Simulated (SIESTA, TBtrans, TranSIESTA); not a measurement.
# Green-function transport: 7 atomic layers of Ge(001), Ge-terminated, between Au(100) leads (relaxed at zero bias, lead layers held), part 3 of 4

A study of how the conductance of 7 atomic layers of Ge(001), Ge-terminated, between Au(100) leads (relaxed at zero bias, lead layers held) changes with the level of theory. The current runs along the third cell vector; the first and last atoms are layers of the leads.

SIESTA 5.4.2, TranSIESTA 5.4.2 and TBtrans 5.4.2; PBE, numerical atomic orbitals (DZP), PseudoDojo norm-conserving files converted to PSML; other levels are named step by step (the session's first sound run).

So far, transmission at the Fermi level: step 5 (transmission at zero bias) 0.407. Also open channels of the lead: step 5 1.92.

## (6) The junction at zero bias, case periodic cell

This step: PBE, numerical atomic orbitals (DZP), PseudoDojo norm-conserving files converted to PSML; periodic run of the junction (SIESTA 5.4.2).

Changed here: periodic cell. A periodic run needs no contour and no self-energies in its cycle; at zero bias it agrees with the open one where the leads screen well.

Input file DEV.fdf:

```
SystemLabel DEV
NumberOfAtoms 33
NumberOfSpecies 2
%block ChemicalSpeciesLabel
  1 79 Au
  2 32 Ge
%endblock ChemicalSpeciesLabel
LatticeConstant 1.0 Ang
%block LatticeVectors
  4.170000 0.000000 0.000000
  0.000000 4.170000 0.000000
  0.000000 0.000000 36.713435
%endblock LatticeVectors
AtomicCoordinatesFormat Ang
%block AtomicCoordinatesAndAtomicSpecies
  0.000000 0.000000 1.042500 1
  2.085000 2.085000 1.042500 1
  2.085000 0.000000 3.127500 1
  0.000000 2.085000 3.127500 1
  0.000000 0.000000 5.212500 1
  2.085000 2.085000 5.212500 1
  2.085000 0.000000 7.297500 1
  0.000000 2.085000 7.297500 1
  0.000000 -0.000000 9.321632 1
  2.085000 2.085000 9.305191 1
  2.085000 -0.000000 11.243015 1
  0.000000 2.085000 11.500682 1
  0.000000 -0.000000 13.031769 2
  2.085000 0.000000 14.490463 2
  2.085000 2.085000 15.910430 2
  0.000000 2.085000 17.314603 2
  -0.000000 0.000000 18.719272 2
  2.085000 0.000000 20.138588 2
  2.085000 2.085000 21.599384 2
  2.085000 -0.000000 23.392244 1
  0.000000 2.085000 23.132788 1
  -0.000000 -0.000000 25.340802 1
  2.085000 2.085000 25.323691 1
  2.085000 -0.000000 27.363409 1
  0.000000 2.085000 27.372186 1
  0.000000 0.000000 29.415935 1
  2.085000 2.085000 29.415935 1
  2.085000 0.000000 31.500935 1
  0.000000 2.085000 31.500935 1
  0.000000 0.000000 33.585935 1
  2.085000 2.085000 33.585935 1
  2.085000 0.000000 35.670935 1
  0.000000 2.085000 35.670935 1
%endblock AtomicCoordinatesAndAtomicSpecies
XC.Functional GGA
XC.Authors PBE
PAO.BasisSize DZP
PAO.EnergyShift 0.01 Ry
PAO.SplitNorm 0.15
Mesh.Cutoff 300 Ry
ElectronicTemperature 300 K
Spin non-polarized
MaxSCFIterations 200
SCF.MustConverge true
SCF.DM.Tolerance 0.0001
SCF.H.Tolerance 0.001 eV
SCF.Mixer.Method Pulay
SCF.Mixer.Weight 0.05
SCF.Mixer.History 10
WriteMullikenPop 1
%block kgrid.MonkhorstPack
  6 0 0 0.0
  0 6 0 0.0
  0 0 2 0.0
%endblock kgrid.MonkhorstPack
%block TS.Elecs
  Left
  Right
%endblock TS.Elecs
%block TS.Elec.Left
  HS ELEC.TSHS
  DM-init bulk
  chemical-potential Left
  semi-inf-direction -A3
  electrode-position 1
  bulk true
  Eta 0.0001 eV
  Out-of-core true
  tbt.Out-of-core false
%endblock TS.Elec.Left
%block TS.Elec.Right
  HS ELEC.TSHS
  DM-init bulk
  chemical-potential Right
  semi-inf-direction +A3
  electrode-position end -1
  bulk true
  Eta 0.0001 eV
  Out-of-core true
  tbt.Out-of-core false
%endblock TS.Elec.Right
%block TS.ChemPots
  Left
  Right
%endblock TS.ChemPots
%block TS.ChemPot.Left
  mu V/2
  contour.eq
    begin
      C-Left
      T-Left
    end
%endblock TS.ChemPot.Left
%block TS.Contour.C-Left
  part circle
  from -130.0 eV + V/2 to -10 kT + V/2
  points 40
  method g-legendre
%endblock TS.Contour.C-Left
%block TS.Contour.T-Left
  part tail
  from prev to inf
  points 10
  method g-fermi
%endblock TS.Contour.T-Left
%block TS.ChemPot.Right
  mu -V/2
  contour.eq
    begin
      C-Right
      T-Right
    end
%endblock TS.ChemPot.Right
%block TS.Contour.C-Right
  part circle
  from -130.0 eV - V/2 to -10 kT - V/2
  points 40
  method g-legendre
%endblock TS.Contour.C-Right
%block TS.Contour.T-Right
  part tail
  from prev to inf
  points 10
  method g-fermi
%endblock TS.Contour.T-Right
TS.Elecs.Neglect.Principal true
TS.Contours.Eq.Pole 2.5 eV
%block TS.Contours.nEq
  neq
%endblock TS.Contours.nEq
%block TS.Contour.nEq.neq
  part line
  from -|V|/2 - 5 kT to |V|/2 + 5 kT
  delta 0.02 eV
  method mid-rule
%endblock TS.Contour.nEq.neq
Diag.ParallelOverK true
SaveElectrostaticPotential true
DM.UseSaveDM true
SolutionMethod diagon
TS.HS.Save true
```

Run with:

```sh
$ OMP_NUM_THREADS=1 mpirun -n 4 siesta DEV.fdf > periodic.scf0.out
```

The log of the run:

```text
[...]
initatomlists: Number of atoms, orbitals, and projectors:     33   620   776
siesta: k-grid: Number of k-points = 46
Attempting to read DM from file... Failed...
InitMesh: MESH = 48 x 48 x 384 = 884736
[...]
iscf     Eharris(eV)        E_KS(eV)     FreeEng(eV)     dDmax    Ef(eV) dHmax(eV)
[...]
scf:   27  -121823.277602  -121823.277601  -121823.295442  0.000122 -2.074197  0.002768
   scf:   28  -121823.277605  -121823.277603  -121823.295443  0.000119 -2.074231  0.001987
   scf:   29  -121823.277605  -121823.277604  -121823.295443  0.000138 -2.074284  0.000761
   scf:   30  -121823.277605  -121823.277604  -121823.295443  0.000023 -2.074289  0.000614
[...]
SCF Convergence by DM+H criterion
max |DM_out - DM_in|         :     0.0000231692
max |H_out - H_in|      (eV) :     0.0006144956
SCF cycle converged after 30 iterations
siesta:         Total = -121823.277604
siesta:         Fermi =      -2.074289
Job completed
```

The job ended after 5.7 min (4 MPI ranks of Arm Neoverse V2, shared host; peak memory 1.3 GiB).

Counted from each run's Fermi level, the end layer's on-site energies lie 0.038 eV from those of the bulk electrode, a small step on average.

## (7) Transmission at zero bias, case periodic cell

This step: PBE, numerical atomic orbitals (DZP), PseudoDojo norm-conserving files converted to PSML; Hamiltonian of the periodic cell between leads' self-energies (TBtrans 5.4.2).

Input file TBT.fdf:

```
TS.Voltage 0 eV
TBT.HS DEV.TSHS
%block TBT.k
  12 0 0 0.0
  0 12 0 0.0
  0 0 1 0.0
%endblock TBT.k
%block TBT.Contour.line
  from -0.62 eV to 0.62 eV
  delta 0.04 eV
  method mid-rule
%endblock TBT.Contour.line
TBT.T.Bulk true
TBT.DOS.Gf true
TBT.T.Eig 0
TBT.Elecs.Eta 0.0001 eV
%include DEV.fdf
```

Run with:

```sh
$ OMP_NUM_THREADS=1 mpirun -n 4 tbtrans TBT.fdf > periodic.tbt0.out
```

The log of the run:

```text
[set-up: chosen lines alone; mixer, timer, moment and ruler lines and repeats of a warning are left out throughout]
                           *  WELCOME TO TBtrans  *
reinit: Reading from file TBT.fdf
reinit: System Label: DEV
tbt: Number of transport k-points = 74
tbt: Electronic temperature (reference)             =  300.0000 K
tbt: No applied bias
tbt:           >> Electrodes <<
tbt: >> Left
tbt:   Chemical shift                               =    0.000000 eV
tbt:   Electronic temperature                       =  300.000000 K
[...]
tbt:   Electronic temperature                       =  300.000000 K
tbt:   Electrode self-energy imaginary Eta          =  0.1000E-03 eV
ts:              >> TBtrans contour <<
 Left principal cell is perfect!
 Right principal cell is perfect!
Region (17): [A]-device
  [ 9 -- 25 ]
  [ 1 -- 8 ]
  [ 9 -- 14 ]
  [ 26 -- 33 ]
  [ 19 -- 25 ]
Region (4): [TRI] device region
tbt: [memory] sum of electrode and sparse: 10.395 MB
tbt: Estimated file size of DEV.TBT.nc: 5.461 MB
[...]
Currents (ensure entire Fermi function window):
Left -> Right, V [V] / I [A]:  0.00000     V /  0.00000     A
Left -> Right, V [V] / P [W]:  0.00000     V /  0.00000     W
```

Elapsed: 3.3 min, on 4 MPI ranks; peak memory 0.21 GiB.

One spin. The transmission by energy, zero at the Fermi level:

energy (eV), transmission and a bar from the least value:
```
   -0.600      0.388 #######
   -0.560      0.390 #######
   -0.520      0.382 ######
   -0.480      0.371 #####
   -0.440      0.364 ####
   -0.400      0.372 #####
   -0.360      0.365 ####
   -0.320      0.352 ##
   -0.280      0.341 
   -0.240      0.343 
   -0.200      0.357 ##
   -0.160      0.373 #####
   -0.120      0.389 #######
   -0.080      0.405 ##########
   -0.040      0.411 ###########
    0.000      0.416 ############
    0.040      0.422 ############
    0.080      0.430 ##############
    0.120      0.440 ###############
    0.160      0.443 ################
    0.200      0.438 ###############
    0.240      0.444 ################
    0.280      0.452 #################
    0.320      0.455 #################
    0.360      0.458 ##################
    0.400      0.466 ###################
    0.440      0.482 #####################
    0.480      0.492 #######################
    0.520      0.494 #######################
    0.560      0.529 #############################
    0.600      0.538 ##############################
```

The conductance is 0.416 G0, 2.4 % over that of the case PBE, DZP. By hand: Mott's formula S = −(π²k²T/3e) d ln T/dE has the factor 7.33 µV/K × eV at 300 K; T(−0.05 eV) = 0.4092 and T(+0.05 eV) = 0.4242 give a slope of 0.358 per eV and S ≈ -2.62 µV/K, against -3.04 from the full integral. Per area that is a resistance of 0.00539 Ω µm², or 4.22 fΩ m² once the contact resistance of the lead's 1.916 channels (thermal mean) is taken off.

## (8) Self-consistent junction, 0 V, case basis SZP, periodic cell

This step: PBE, numerical atomic orbitals (SZP), PseudoDojo norm-conserving files converted to PSML; periodic run of the junction (SIESTA 5.4.2).

Changed here: basis SZP, periodic cell. A smaller basis is cheaper as a rule and a larger one more complete; the conductance shows what that is worth. The electrode was run again at this level first.

Edit DEV.fdf of step 6 so:

```diff
@@ -51,3 +51,3 @@
 XC.Authors PBE
-PAO.BasisSize DZP
+PAO.BasisSize SZP
 PAO.EnergyShift 0.01 Ry
```

Run with:

```sh
$ OMP_NUM_THREADS=1 mpirun -n 4 siesta DEV.fdf > szp.scf0.out
```

The log of the run:

```text
[...]
initatomlists: Number of atoms, orbitals, and projectors:     33   436   776
siesta: k-grid: Number of k-points = 46
Attempting to read DM from file... Failed...
InitMesh: MESH = 48 x 48 x 384 = 884736
[...]
iscf     Eharris(eV)        E_KS(eV)     FreeEng(eV)     dDmax    Ef(eV) dHmax(eV)
[...]
scf:   24  -121809.851937  -121809.851938  -121809.871454  0.000039 -2.056709  0.001967
   scf:   25  -121809.851943  -121809.851940  -121809.871455  0.000053 -2.056782  0.001515
   scf:   26  -121809.851942  -121809.851941  -121809.871455  0.000026 -2.056848  0.001168
   scf:   27  -121809.851947  -121809.851944  -121809.871456  0.000061 -2.056915  0.000638
[...]
SCF Convergence by DM+H criterion
max |DM_out - DM_in|         :     0.0000611534
max |H_out - H_in|      (eV) :     0.0006384862
SCF cycle converged after 27 iterations
siesta:         Total = -121809.851944
siesta:         Fermi =      -2.056915
Job completed
```

Run time: 2.1 min. Hardware: 4 MPI ranks; peak memory 1.1 GiB.

Counted from each run's Fermi level, the end layer's on-site energies lie 0.043 eV from those of the bulk electrode, a small step on average. The largest force on an atom between the electrode layers is 0.48 eV/Å.

## (9) T(E) at 0 V, case basis SZP, periodic cell

This step: PBE, numerical atomic orbitals (SZP), PseudoDojo norm-conserving files converted to PSML; Hamiltonian of the periodic cell between leads' self-energies (TBtrans 5.4.2).

TBT.fdf is that of step 7.

Run with:

```sh
$ OMP_NUM_THREADS=1 mpirun -n 4 tbtrans TBT.fdf > szp.tbt0.out
```

The log of the run:

```text
[set-up: chosen lines alone; mixer, timer, moment and ruler lines and repeats of a warning are left out throughout]
                           *  WELCOME TO TBtrans  *
reinit: Reading from file TBT.fdf
reinit: System Label: DEV
tbt: Number of transport k-points = 74
tbt: Electronic temperature (reference)             =  300.0000 K
tbt: No applied bias
tbt:           >> Electrodes <<
tbt: >> Left
tbt:   Chemical shift                               =    0.000000 eV
tbt:   Electronic temperature                       =  300.000000 K
[...]
tbt:   Electronic temperature                       =  300.000000 K
tbt:   Electrode self-energy imaginary Eta          =  0.1000E-03 eV
ts:              >> TBtrans contour <<
 Left principal cell is perfect!
 Right principal cell is perfect!
Region (17): [A]-device
  [ 9 -- 25 ]
  [ 1 -- 8 ]
  [ 9 -- 14 ]
  [ 26 -- 33 ]
  [ 19 -- 25 ]
Region (4): [TRI] device region
tbt: [memory] sum of electrode and sparse: 6.378 MB
tbt: Estimated file size of DEV.TBT.nc: 3.850 MB
[...]
Currents (ensure entire Fermi function window):
Left -> Right, V [V] / I [A]:  0.00000     V /  0.00000     A
Left -> Right, V [V] / P [W]:  0.00000     V /  0.00000     W
```

Run time: 68 s. Hardware: 4 MPI ranks; peak memory 0.19 GiB.

One spin. The transmission by energy, zero at the Fermi level:

energy (eV), transmission and a bar from the least value:
```
   -0.600      0.388 #######
   -0.560      0.387 #######
   -0.480      0.361 ###
   -0.440      0.374 #####
   -0.360      0.359 ##
   -0.320      0.346 
   -0.240      0.356 ##
   -0.200      0.370 ####
   -0.160      0.383 ######
   -0.080      0.403 ##########
   -0.040      0.407 ##########
    0.000      0.412 ###########
    0.040      0.419 ############
    0.080      0.428 ##############
    0.160      0.428 ##############
    0.200      0.437 ###############
    0.240      0.448 #################
    0.320      0.441 ################
    0.360      0.447 #################
    0.440      0.480 #######################
    0.480      0.479 ######################
    0.560      0.521 #############################
    0.600      0.525 ##############################
```

The conductance is 0.413 G0, 1.6 % over that of the case PBE, DZP. Per area that is a resistance of 0.00543 Ω µm², or 4.24 fΩ m² once the contact resistance of the lead's 1.885 channels (thermal mean) is taken off.

## (10) Self-consistent junction, 0 V, case functional LDA, periodic cell

This step: LDA, numerical atomic orbitals (DZP), PseudoDojo norm-conserving files converted to PSML; periodic run of the junction (SIESTA 5.4.2).

Changed here: functional LDA, periodic cell. The functional moves the levels of the channel against the Fermi level. The electrode was run again at this level first.

Edit DEV.fdf of step 8 so:

```diff
@@ -49,5 +49,5 @@
 %endblock AtomicCoordinatesAndAtomicSpecies
-XC.Functional GGA
-XC.Authors PBE
-PAO.BasisSize SZP
+XC.Functional LDA
+XC.Authors PW92
+PAO.BasisSize DZP
 PAO.EnergyShift 0.01 Ry
```

Run with:

```sh
$ OMP_NUM_THREADS=1 mpirun -n 4 siesta DEV.fdf > lda.scf0.out
```

The log of the run:

```text
[...]
initatomlists: Number of atoms, orbitals, and projectors:     33   620   776
siesta: k-grid: Number of k-points = 46
Attempting to read DM from file... Failed...
InitMesh: MESH = 48 x 48 x 384 = 884736
[...]
iscf     Eharris(eV)        E_KS(eV)     FreeEng(eV)     dDmax    Ef(eV) dHmax(eV)
[...]
scf:   24  -121348.000723  -121348.000720  -121348.019748  0.000052 -2.461797  0.003041
   scf:   25  -121348.000734  -121348.000728  -121348.019752  0.000207 -2.462029  0.001364
   scf:   26  -121348.000731  -121348.000729  -121348.019753  0.000051 -2.462119  0.001032
   scf:   27  -121348.000733  -121348.000731  -121348.019753  0.000052 -2.462314  0.000798
[...]
SCF Convergence by DM+H criterion
max |DM_out - DM_in|         :     0.0000520616
max |H_out - H_in|      (eV) :     0.0007982757
SCF cycle converged after 27 iterations
siesta:         Total = -121348.000731
siesta:         Fermi =      -2.462314
Job completed
```

Run time: 5.1 min. Hardware: 4 MPI ranks; peak memory 1.3 GiB.

Counted from each run's Fermi level, the end layer's on-site energies lie 0.038 eV from those of the bulk electrode, a small step on average. The largest force on an atom between the electrode layers is 0.42 eV/Å.

## (11) T(E) at 0 V, case functional LDA, periodic cell

This step: LDA, numerical atomic orbitals (DZP), PseudoDojo norm-conserving files converted to PSML; Hamiltonian of the periodic cell between leads' self-energies (TBtrans 5.4.2).

TBT.fdf is that of step 9.

Run with:

```sh
$ OMP_NUM_THREADS=1 mpirun -n 4 tbtrans TBT.fdf > lda.tbt0.out
```

The log of the run:

```text
[set-up: chosen lines alone; mixer, timer, moment and ruler lines and repeats of a warning are left out throughout]
                           *  WELCOME TO TBtrans  *
reinit: Reading from file TBT.fdf
reinit: System Label: DEV
tbt: Number of transport k-points = 74
tbt: Electronic temperature (reference)             =  300.0000 K
tbt: No applied bias
tbt:           >> Electrodes <<
tbt: >> Left
tbt:   Chemical shift                               =    0.000000 eV
tbt:   Electronic temperature                       =  300.000000 K
[...]
tbt:   Chemical shift                               =    0.000000 eV
tbt:   Electronic temperature                       =  300.000000 K
tbt:   Electrode self-energy imaginary Eta          =  0.1000E-03 eV
ts:              >> TBtrans contour <<
 Left principal cell is perfect!
 Right principal cell is perfect!
Region (17): [A]-device
  [ 9 -- 25 ]
  [ 1 -- 8 ]
  [ 9 -- 14 ]
  [ 26 -- 33 ]
Region (4): [TRI] device region
tbt: [memory] sum of electrode and sparse: 10.228 MB
tbt: Estimated file size of DEV.TBT.nc: 5.461 MB
[...]
Currents (ensure entire Fermi function window):
Left -> Right, V [V] / I [A]:  0.00000     V /  0.00000     A
Left -> Right, V [V] / P [W]:  0.00000     V /  0.00000     W
```

Run time: 3.3 min. Hardware: 4 MPI ranks; peak memory 0.21 GiB.

One spin. Transmission against energy, zero at the Fermi level:

```csv
energy (eV),transmission
-0.600,0.400
-0.560,0.400
-0.480,0.403
-0.440,0.401
-0.360,0.379
-0.320,0.365
-0.240,0.359
-0.200,0.376
-0.160,0.398
-0.080,0.430
-0.040,0.435
0.000,0.441
0.040,0.446
0.080,0.453
0.160,0.465
0.200,0.457
0.240,0.461
0.320,0.475
0.360,0.476
0.440,0.498
0.480,0.511
0.560,0.552
0.600,0.563
```

The conductance is 0.441 G0, 8.4 % over that of the case PBE, DZP. Per area that is a resistance of 0.00509 Ω µm², or 3.92 fΩ m² once the contact resistance of the lead's 1.908 channels (thermal mean) is taken off.

## (12) The junction at zero bias

This step: PBE, numerical atomic orbitals (DZP), PseudoDojo norm-conserving files converted to PSML; periodic run of the junction (SIESTA 5.4.2).

 The transverse mesh named in this case acts in the transmission step alone.

Edit DEV.fdf of step 10 so:

```diff
@@ -49,4 +49,4 @@
 %endblock AtomicCoordinatesAndAtomicSpecies
-XC.Functional LDA
-XC.Authors PW92
+XC.Functional GGA
+XC.Authors PBE
 PAO.BasisSize DZP
```

Run with:

```sh
$ OMP_NUM_THREADS=1 mpirun -n 4 siesta DEV.fdf > dense.scf0.out
```

The log of the run:

```text
[...]
initatomlists: Number of atoms, orbitals, and projectors:     33   620   776
siesta: k-grid: Number of k-points = 46
Attempting to read DM from file... Failed...
InitMesh: MESH = 48 x 48 x 384 = 884736
[...]
iscf     Eharris(eV)        E_KS(eV)     FreeEng(eV)     dDmax    Ef(eV) dHmax(eV)
[...]
scf:   27  -121823.277602  -121823.277601  -121823.295442  0.000122 -2.074197  0.002768
   scf:   28  -121823.277605  -121823.277603  -121823.295443  0.000119 -2.074231  0.001987
   scf:   29  -121823.277605  -121823.277604  -121823.295443  0.000138 -2.074284  0.000761
   scf:   30  -121823.277605  -121823.277604  -121823.295443  0.000023 -2.074289  0.000614
[...]
SCF Convergence by DM+H criterion
max |DM_out - DM_in|         :     0.0000231692
max |H_out - H_in|      (eV) :     0.0006144956
SCF cycle converged after 30 iterations
siesta:         Total = -121823.277604
siesta:         Fermi =      -2.074289
Job completed
```

Run time: 8.1 min. Hardware: 4 MPI ranks; peak memory 1.3 GiB.

Counted from each run's Fermi level, the end layer's on-site energies lie 0.038 eV from those of the bulk electrode, a small step on average.

[end of part 3 of 4]

[Logs are printed without paths, hosts, clocks, repeated set-up lines and the standing remarks that a program may print on its own settings, such as how far it seeks lower states.]

[Hosts, paths, dates, database ids (printed as entryN), source tags and the programs' standing remarks are cut or masked in the printed files.]

[The hand estimate by Mott's formula is printed only where it lies within 25 % of the full integral.]
